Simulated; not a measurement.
The electronic bands computed for W wire along [100], 9 atoms a period.

Computed with an electronic-structure code: DFT PBE, plane waves, PAW; bands of a perfect wire; PAW set soft_1. Settings: cutoff 420 eV, 1×1×27 k-mesh, smearing width 0.05 eV, PAW set soft 1. The program's warnings: xc potential rough in thin density. Spin-orbit coupling is left out.

The electronic bands at the labelled points (eV, zero at the Fermi level):

```
  point  band 60  band 61  band 62  band 63  band 64  band 65  band 66  band 68
      Γ    -0.74    -0.51    -0.35    -0.12    -0.12     0.10     0.64     0.80
halfway    -1.12    -0.50    -0.39    -0.08     0.02     0.02     0.85     0.87
      Z    -0.42    -0.17     0.32     0.32     1.02     1.17     1.29     1.68
```

Question: Describe the result.

Of the bands kept, 4 cross the Fermi level on this path. An even count of 126 valence electrons could fill 63 bands, but bands overlap in energy here, so the system is a metal.

The run (SCF, bands and DOS, PBE, W, 9 atoms, k-mesh 1×1×27, cutoff 420 eV) took 29 s on 4 threads of AMD EPYC 7R13 (Zen 3), shared host.

[Logs are printed without paths, hosts, clocks, repeated set-up lines and the standing remarks that a program may print on its own settings, such as how far it seeks lower states.]

[Hosts, paths, dates, database ids (printed as entryN), source tags and the programs' standing remarks are cut or masked in the printed files.]
